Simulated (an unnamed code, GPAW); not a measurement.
**How Zr3ScN (model structure) absorbs and reflects light**

Aim: the dielectric function of Zr3ScN (model structure), and the optical constants that follow from it. The cell was made here by substitution or stacking, whether or not such a phase is known. It was built so: All Al replaced by Sc and Ti replaced by Zr in the Pm-3m structure of Ti3AlN. The cell is first relaxed with the unnamed code.

Main program and level: GPAW 26.7.0; DFT, LDA, plane-wave PAW (GPAW data sets), scalar-relativistic, RPA, optical limit.

## (1) The starting structure

The structure is cubic, space group Pm-3m (No. 221). The conventional cell has a = 4.635 Å, b = 4.635 Å, c = 4.635 Å, α = 90.00°, β = 90.00°, γ = 90.00°. Nearest to Zr lie 2 N at 2.32 Å. Nearest to Sc lie 12 Zr at 3.28 Å. Nearest to N lie 6 Zr at 2.32 Å. All Al replaced by Sc and Ti replaced by Zr in the Pm-3m structure of Ti3AlN. Farther neighbours and most contacts between anions are not listed.

## (2) Relaxation

The structure was built or cut out here, so it is relaxed before any spectrum is computed.

This step: DFT, LDA, plane-wave PAW, default files, scalar-relativistic, relaxation (unnamed code).

Input file input.yaml:

```yaml
crystal:
  lattice:
    - [4.63531056, 0.0, 0.0]
    - [0.0, 4.63531056, 0.0]
    - [0.0, 0.0, 4.63531056]
  atoms:
    - { symbol: Zr, position: [0.0, 0.5, 0.5] }
    - { symbol: Zr, position: [0.5, 0.5, 0.0] }
    - { symbol: Zr, position: [0.5, 0.0, 0.5] }
    - { symbol: Sc, position: [0.0, 0.0, 0.0] }
    - { symbol: "N", position: [0.5, 0.5, 0.5] }
kpoints:
  mp_grid: { grid: [5, 5, 5] }
scf:
  occupations: { method: fermi_dirac, width: 0.05 }
hamiltonian:
  xc: lda
output:
  forces: true
  stress: true
relax:
  f_tol: 0.02
  max_steps: 50
  cell: {}
```

The run is started by

```
$ dft run input.yaml --threads 1 --pin off --max-ram 4096MiB --backend cpu --events-out ev --progress --plain --runs-dir out
```

Numbers of over 12 decimals in the logs are rounded to 6 here.

The log of the run:

```text
Engine: dft, aarch64-unknown-linux-gnu
Pseudopotentials: kind: paw
Pseudopotential: Zr, paw, valence charge 12, recommended cutoff 420 eV (normal), Zr.paw
Pseudopotential: Sc, paw, valence charge 11, recommended cutoff 420 eV (normal), Sc.paw
Pseudopotential: N, paw, valence charge 5, recommended cutoff 420 eV (normal), N.paw
Functional definition: SPW92
  exchange = slater_x
  correlation = pw_c
Crystal: 5 atoms, lattice volume = 99.595 Å³
Basis set: ecut = 420 eV, 1935 PW (Γ)
Bands: 32, of which v1, the nominal top of the filled ones, is band 26 counted from 1 (25 counted from 0)
Symmetry: 48 space group operations
Space group: Pm-3m (ITA 221), of the structure as read, at distance tolerance 4.6e-5 Å
k-points: 10 of 125
Non-local potential: Zr, projectors of the file, l = 0: 3, l = 1: 2, l = 2: 2, l = 3: 2
Non-local potential: Sc, projectors of the file, l = 0: 3, l = 1: 2, l = 2: 3, l = 3: 1
Non-local potential: N, projectors of the file, l = 0: 2, l = 1: 2, l = 2: 1
PAW form: soft (Blöchl's): semilocal exchange-correlation on the pseudo side does not see the compensation charge
PAW frozen core: Zr, regenerated for the run's functional, and the local potential with it (the file was generated under x = pbe(κ = 0.804, μ = 0.219515), c = pbe(β = 0.066725))
PAW frozen core: Sc, regenerated for the run's functional, and the local potential with it (the file was generated under x = pbe(κ = 0.804, μ = 0.219515), c = pbe(β = 0.066725))
PAW frozen core: N, regenerated for the run's functional, and the local potential with it (the file was generated under x = pbe(κ = 0.804, μ = 0.219515), c = pbe(β = 0.066725))
PAW one-centre angular grid: Zr, 590 points (default); XC on 64 Gauss nodes
PAW one-centre angular grid: Sc, 590 points (default); XC on 64 Gauss nodes
PAW one-centre angular grid: N, 110 points (default); XC on 64 Gauss nodes
Initial density: superposition of atomic densities (neutral atoms: chi_scale 0, normalization atom), corrected by the library's trained network
Initial wavefunctions: pseudopotential atomic-orbital guess
Functional: x = slater, c = lda
SCF iter   1: F=—  HF=-14699.006073 eV  |F-HF|=—  |Δ(HF+E_count)|=         —  Δρ=7.83e-3  dr2=5.27e-2  ethr=1.77e-3  ⟨swp⟩=4.9  Hψ=1229  notcnv=0
preconditioner: auto → Kerker (q_TF=auto, 2.448 Å⁻¹)  [metal: Δε(μ)=0.030 eV  Ē_g=4.647 eV  σ=0.050 eV  W_gap=0.15  n_scr=26 (ndim 8)  ℏωp=16.6 eV  f_vac=0.000  D(μ)=6.55/eV (n_scr^D=80)]
SCF iter   2: F=—  HF=-14698.997303 eV  |F-HF|=—  |Δ(HF+E_count)|=   8.77e-3  Δρ=4.48e-3  dr2=1.43e-2  ethr=1.01e-4  ⟨swp⟩=1.8  Hψ=426  notcnv=0
SCF iter   3: F=—  HF=-14698.995129 eV  |F-HF|=—  |Δ(HF+E_count)|=   2.17e-3  Δρ=1.96e-3  dr2=5.55e-3  ethr=2.75e-5  ⟨swp⟩=2.0  Hψ=475  notcnv=0
SCF iter   4: F=—  HF=-14698.994079 eV  |F-HF|=—  |Δ(HF+E_count)|=   1.05e-3  Δρ=4.54e-4  dr2=1.86e-4  ethr=1.07e-5  ⟨swp⟩=2.0  Hψ=418  notcnv=0
SCF iter   5: F=—  HF=-14698.994036 eV  |F-HF|=—  |Δ(HF+E_count)|=   4.33e-5  Δρ=1.78e-4  dr2=4.60e-5  ethr=3.57e-7  ⟨swp⟩=2.0  Hψ=415  notcnv=0
SCF iter   6: F=—  HF=-14698.994024 eV  |F-HF|=—  |Δ(HF+E_count)|=   1.13e-5  Δρ=4.70e-5  dr2=1.56e-6  ethr=8.84e-8  ⟨swp⟩=2.0  Hψ=421  notcnv=0
SCF iter   7: F=—  HF=-14698.994024 eV  |F-HF|=—  |Δ(HF+E_count)|=   1.59e-7  Δρ=1.06e-5  dr2=1.39e-7  ethr=2.99e-9  ⟨swp⟩=2.0  Hψ=542  notcnv=0
SCF iter   8: F=-14698.994024 eV  HF=-14698.994024 eV  |F-HF|=2.08e-9  |Δ(HF+E_count)|=   2.03e-8  Δρ=2.11e-6  dr2=5.03e-9  ethr=1.92e-10  ⟨swp⟩=3.5  Hψ=891  notcnv=0
SCF 1 converged in 8 iterations: F = -14698.994024 eV  dr2 = 5.03e-9
  greatest PAW one-centre occupation: 0.998 electrons in one spin orbital (limit 2), on the Sc atom at site 3 (counted from 0), in its partial waves of l = 0
relax step   1: F+E_penalty+E_count = -14698.99402431 eV  Δ(F+E_penalty+E_count) = +0.000e0 eV  max|allowed force component| = 2.877e-29 eV/Å  Δτ_max = 0.0000 Å  P = -11.874 GPa  Ω = 99.595 Å³  (8 SCF iters, dr2 threshold 1.00e-7 eV, accepted)
Crystal: 5 atoms, lattice volume = 85.728 Å³
Basis set: ecut = 420 eV, 1743 PW (Γ)
Initial density: handed on by an earlier stage of this run
Initial wavefunctions: those handed on with the density
iter 1 solved again at ethr=2.74e-4 eV; its pass at ethr=3.10e-3 eV (dr2=1.42e-1 eV) is discarded
SCF iter   1: F=—  HF=-14699.342605 eV  |F-HF|=—  |Δ(HF+E_count)|=         —  Δρ=1.21e-2  dr2=1.41e-1  ethr=2.74e-4  ⟨swp⟩=1.0  Hψ=1725  notcnv=0
preconditioner: auto → Kerker (q_TF=auto, 2.510 Å⁻¹)  [metal: Δε(μ)=0.059 eV  Ē_g=5.120 eV  σ=0.050 eV  W_gap=0.28  n_scr=26 (ndim 8)  ℏωp=17.9 eV  f_vac=0.000  D(μ)=6.58/eV (n_scr^D=80)]
SCF iter   2: F=—  HF=-14699.312714 eV  |F-HF|=—  |Δ(HF+E_count)|=   2.99e-2  Δρ=1.62e-3  dr2=1.39e-3  ethr=2.70e-4  ⟨swp⟩=2.0  Hψ=480  notcnv=0
SCF iter   3: F=—  HF=-14699.312708 eV  |F-HF|=—  |Δ(HF+E_count)|=   6.22e-6  Δρ=9.29e-4  dr2=6.12e-4  ethr=2.67e-6  ⟨swp⟩=1.6  Hψ=398  notcnv=0
SCF iter   4: F=—  HF=-14699.312632 eV  |F-HF|=—  |Δ(HF+E_count)|=   7.58e-5  Δρ=1.28e-4  dr2=1.57e-5  ethr=1.18e-6  ⟨swp⟩=2.0  Hψ=402  notcnv=0
SCF iter   5: F=—  HF=-14699.312635 eV  |F-HF|=—  |Δ(HF+E_count)|=   2.37e-6  Δρ=5.41e-5  dr2=3.15e-6  ethr=3.03e-8  ⟨swp⟩=2.0  Hψ=556  notcnv=0
SCF iter   6: F=-14699.312634 eV  HF=-14699.312634 eV  |F-HF|=1.57e-7  |Δ(HF+E_count)|=   4.95e-7  Δρ=1.38e-5  dr2=2.29e-7  ethr=9.62e-10  ⟨swp⟩=3.0  Hψ=1161  notcnv=0
SCF 2 converged in 6 iterations: F = -14699.312634 eV  dr2 = 2.29e-7
relax step   2: F+E_penalty+E_count = -14699.31263403 eV  Δ(F+E_penalty+E_count) = -3.186e-1 eV  max|allowed force component| = 4.418e-30 eV/Å  Δτ_max = 0.0000 Å  P = +6.971 GPa  Ω = 85.728 Å³  energy of the carried Pulay correction = +1.175e-2 eV  (6 SCF iters, dr2 threshold 5.00e-7 eV, accepted)
Crystal: 5 atoms, lattice volume = 90.382 Å³
Basis set: ecut = 420 eV, 1791 PW (Γ)
iter 1 solved again at ethr=5.74e-5 eV; its pass at ethr=3.10e-3 eV (dr2=2.98e-2 eV) is discarded
SCF iter   1: F=—  HF=-14699.398618 eV  |F-HF|=—  |Δ(HF+E_count)|=         —  Δρ=5.23e-3  dr2=2.97e-2  ethr=5.74e-5  ⟨swp⟩=1.0  Hψ=1658  notcnv=0
preconditioner: auto → Kerker (q_TF=auto, 2.488 Å⁻¹)  [metal: Δε(μ)=0.097 eV  Ē_g=4.836 eV  σ=0.050 eV  W_gap=0.40  n_scr=26 (ndim 8)  ℏωp=17.5 eV  f_vac=0.000  D(μ)=6.89/eV (n_scr^D=80)]
SCF iter   2: F=—  HF=-14699.392605 eV  |F-HF|=—  |Δ(HF+E_count)|=   6.01e-3  Δρ=7.80e-4  dr2=4.12e-4  ethr=5.72e-5  ⟨swp⟩=2.0  Hψ=459  notcnv=0
SCF iter   3: F=—  HF=-14699.392570 eV  |F-HF|=—  |Δ(HF+E_count)|=   3.47e-5  Δρ=4.16e-4  dr2=1.80e-4  ethr=7.91e-7  ⟨swp⟩=2.0  Hψ=370  notcnv=0
SCF iter   4: F=—  HF=-14699.392534 eV  |F-HF|=—  |Δ(HF+E_count)|=   3.57e-5  Δρ=1.48e-4  dr2=3.25e-5  ethr=3.47e-7  ⟨swp⟩=2.0  Hψ=353  notcnv=0
SCF iter   5: F=—  HF=-14699.392528 eV  |F-HF|=—  |Δ(HF+E_count)|=   6.69e-6  Δρ=3.58e-5  dr2=1.84e-6  ethr=6.26e-8  ⟨swp⟩=2.0  Hψ=372  notcnv=0
SCF iter   6: F=-14699.392527 eV  HF=-14699.392527 eV  |F-HF|=2.59e-8  |Δ(HF+E_count)|=   5.10e-7  Δρ=6.21e-6  dr2=4.78e-8  ethr=9.62e-10  ⟨swp⟩=4.0  Hψ=1116  notcnv=0
SCF 3 converged in 6 iterations: F = -14699.392527 eV  dr2 = 4.78e-8
relax step   3: F+E_penalty+E_count = -14699.39252700 eV  Δ(F+E_penalty+E_count) = -7.989e-2 eV  max|allowed force component| = 1.062e-29 eV/Å  Δτ_max = 0.0000 Å  P = -0.872 GPa  Ω = 90.382 Å³  energy of the carried Pulay correction = +7.616e-3 eV  (6 SCF iters, dr2 threshold 5.00e-7 eV, accepted)
[...]
relax step   4: F+E_penalty+E_count = -14699.39456994 eV  Δ(F+E_penalty+E_count) = -2.043e-3 eV  max|allowed force component| = 1.052e-29 eV/Å  Δτ_max = 0.0000 Å  P = -0.053 GPa  Ω = 89.839 Å³  energy of the carried Pulay correction = +8.088e-3 eV  (4 SCF iters, dr2 threshold 5.00e-7 eV, accepted)
[...]
relax step   5: F+E_penalty+E_count = -14699.39460484 eV  Δ(F+E_penalty+E_count) = -3.490e-5 eV  max|allowed force component| = 4.654e-30 eV/Å  Δτ_max = 0.0000 Å  P = -0.000 GPa  Ω = 89.806 Å³  energy of the carried Pulay correction = +8.117e-3 eV  (4 SCF iters, dr2 threshold 6.91e-9 eV, accepted)
[...]
relax step   6: F+E_penalty+E_count = -14699.38938763 eV  Δ(F+E_penalty+E_count) = +5.217e-3 eV  max|allowed force component| = 1.609e-29 eV/Å  Δτ_max = 0.0000 Å  P = -0.092 GPa  Ω = 89.806 Å³  stress off target by 9.22e-2 GPa  SCF on the basis re-selected at this cell (its energy is not comparable with the rows above)  (6 SCF iters)
[...]
relax step   7: F+E_penalty+E_count = -14699.38945516 eV  Δ(F+E_penalty+E_count) = -6.753e-5 eV  max|allowed force component| = 7.087e-30 eV/Å  Δτ_max = 0.0000 Å  P = -0.001 GPa  Ω = 89.747 Å³  energy of the carried Pulay correction = +5.032e-5 eV  (4 SCF iters, dr2 threshold 2.12e-8 eV, accepted)
iter 1 solved again at ethr=8.34e-9 eV; its pass at ethr=3.10e-3 eV (dr2=4.33e-6 eV) is discarded
SCF iter   1: F=—  HF=-14699.389455 eV  |F-HF|=—  |Δ(HF+E_count)|=         —  Δρ=1.77e-6  dr2=4.45e-9  ethr=8.34e-9  ⟨swp⟩=3.2  Hψ=2173  notcnv=0
preconditioner: auto → Kerker (q_TF=auto, 2.491 Å⁻¹)  [metal: Δε(μ)=0.096 eV  Ē_g=4.890 eV  σ=0.050 eV  W_gap=0.38  n_scr=26 (ndim 8)  ℏωp=17.5 eV  f_vac=0.000  D(μ)=6.91/eV (n_scr^D=80)]
SCF iter   2: F=—  HF=-14699.389455 eV  |F-HF|=—  |Δ(HF+E_count)|=   9.82e-9  Δρ=1.07e-6  dr2=1.20e-9  ethr=8.56e-12  ⟨swp⟩=2.0  Hψ=575  notcnv=0
SCF iter   3: F=—  HF=-14699.389455 eV  |F-HF|=—  |Δ(HF+E_count)|=  2.42e-10  Δρ=4.25e-7  dr2=3.15e-10  ethr=2.30e-12  ⟨swp⟩=2.2  Hψ=410  notcnv=0
SCF iter   4: F=-14699.389455 eV  HF=-14699.389455 eV  |F-HF|=9.09e-12  |Δ(HF+E_count)|=  6.18e-11  Δρ=8.17e-8  dr2=6.63e-12  ethr=1.00e-12  ⟨swp⟩=3.0  Hψ=1188  notcnv=0
SCF 8 converged in 4 iterations: F = -14699.389455 eV  dr2 = 6.63e-12
relax step   8: F+E_penalty+E_count = -14699.38945516 eV  Δ(F+E_penalty+E_count) = -2.290e-9 eV  max|allowed force component| = 7.639e-30 eV/Å  Δτ_max = 0.0000 Å  P = -0.001 GPa  Ω = 89.747 Å³  stress off target by 1.43e-3 GPa  SCF on the basis re-selected at this cell (its energy is not comparable with the rows above)  (4 SCF iters)
basis re-selected at this cell: Δ(F+E_penalty+E_count) = -2.290e-9 eV, ΔP = -0.000 GPa vs the last step (what re-selecting the basis moved, of the pressure what is left beyond the Pulay correction that the steps carried, after the strain that the cell walked since its last selection, with what the two solves' SCF thresholds leave and, on support functions, any second-order correction that the steps lacked; it is no m [...]
SCF converged after 4 iterations
Free energy (F): -14699.389455 eV
Harris-Foulkes:  -14699.389455 eV  (|F-HF|=9.09e-12)
Internal energy: -14699.336684 eV  (E = F + TS)
E sigma→0 (E₀):  -14699.363070 eV
Entropy (-TS):   -0.052771 eV (-10.554 meV/atom)
Fermi energy:    14.069244 eV
--- Per-component energies (eV) ---
  E_band       = -368.063945
  E_kinetic    = 1401.205643
  E_local      = -2771.237083  (includes V_loc(G=0)·N_el)
  E_nonlocal   = 385.938546
  E_hartree    = 892.729231
  E_xc         = -647.790016
  E_vxc        = -781.339137  (∫ρ·V_xc dr)
  E_paw        = -9575.781392  (= ΣΔE_a)
  E_vpaw       = -388.090531  (= ΣTr[D̂ρ^β])
  E_aug_tail   = 0.000173  (compensation charges beyond the density's cutoff)
  E_ewald      = -4385.897956
  E_core_change = 1.496170  (= ΣΔE_core)
  E_smearing   = -0.052771  (= −TS)
  E_closure    = 0.000000  (closes the sum)
  Σ components = -14699.389455   (vs F -14699.389455, Δ=0.00e0)
--- Forces (eV/Å), atoms counted from 1 ---
  atom   1  Zr     0.00000000     0.00000000    -0.00000000
  atom   2  Zr     0.00000000    -0.00000000     0.00000000
  atom   3  Zr     0.00000000     0.00000000     0.00000000
  atom   4  Sc     0.00000000     0.00000000    -0.00000000
  atom   5  N     -0.00000000     0.00000000     0.00000000
  max |Σ_I F_I| component: 1.70e-29 eV/Å
--- Stress (GPa, compression-positive) ---
       -0.001428       0.000000      -0.000000
        0.000000      -0.001428       0.000000
       -0.000000       0.000000      -0.001428
  P = ⅓ Tr σ = -0.0014 GPa (-0.014 kbar)
--- Relaxed structure (6 steps of the walk, 6 accepted, 2 SCFs on fresh bases) ---
  F+E_penalty+E_count = -14699.38945516 eV   max|allowed force component| = 7.639e-30 eV/Å   (the final SCF, on the basis selected at the relaxed cell)
  cell:  # Å, volume = 89.7467 Å³
    - [4.477196, 0, 0]
    - [0, 4.477196, 0.0]
    - [0, 0, 4.477196]
  atoms:
    - { symbol: Zr, position: [0, 0.5, 0.5] }
    - { symbol: Zr, position: [0.5, 0.5, 0] }
    - { symbol: Zr, position: [0.5, 0, 0.5] }
    - { symbol: Sc, position: [0, 0, 0] }
    - { symbol: N, position: [0.5, 0.5, 0.5] }
```

Wall time 11 s (1 thread of Arm Neoverse V2, shared host); peak memory 0.36 GiB.

Relaxation path:

```
step  energy less that of the first step (eV)  largest force component (eV/Å)  pressure (GPa)  volume (Å³)
   1                                   0.0000                          0.0000          -11.87        99.59
   2                                  -0.3186                          0.0000            6.97        85.73
   3                                  -0.3985                          0.0000           -0.87        90.38
   4                                  -0.4005                          0.0000           -0.05        89.84
   5                                  -0.4006                          0.0000            0.00        89.81
  6*                                  -0.3954                          0.0000           -0.09        89.81
   7                                  -0.3954                          0.0000            0.00        89.75
  8*                                  -0.3954                          0.0000            0.00        89.75
```

Relaxation steps marked * repeat the geometry before them on a plane-wave basis chosen anew for their cell, so energy and pressure can jump there.

Forces are held to the 48 operations that the run works with; a distortion that breaks them can't arise in this run.

```
conventional cell, symmetrised  before  after  change
                         a (Å)   4.635  4.477  -3.4 %
                         b (Å)   4.635  4.477  -3.4 %
                         c (Å)   4.635  4.477  -3.4 %
              volume (Å³/atom)   19.92  17.95  -9.9 %
```

The relaxed structure:

```cif
data_structure
_symmetry_space_group_name_H-M 'P 1'
_symmetry_Int_Tables_number 1
_cell_length_a 4.4772
_cell_length_b 4.4772
_cell_length_c 4.4772
_cell_angle_alpha 90.000
_cell_angle_beta 90.000
_cell_angle_gamma 90.000
_cell_volume 89.75
loop_
_atom_site_label
_atom_site_type_symbol
_atom_site_fract_x
_atom_site_fract_y
_atom_site_fract_z
_atom_site_occupancy
Zr1 Zr 0.00000 0.50000 0.50000 1
Zr2 Zr 0.50000 0.50000 0.00000 1
Zr3 Zr 0.50000 0.00000 0.50000 1
Sc4 Sc 0.00000 0.00000 0.00000 1
N5 N 0.50000 0.50000 0.50000 1
```

The relaxation ends with a pressure of 0.00 GPa.

[end of part 1 of 3]

[Machine, clock and banner lines and Python warnings are left out of the logs.]

[Logs are printed without paths, hosts, clocks, repeated set-up lines and the standing remarks that a program may print on its own settings, such as how far it seeks lower states.]

[Hosts, paths, dates, database ids (printed as entryN), source tags and the programs' standing remarks are cut or masked in the printed files.]
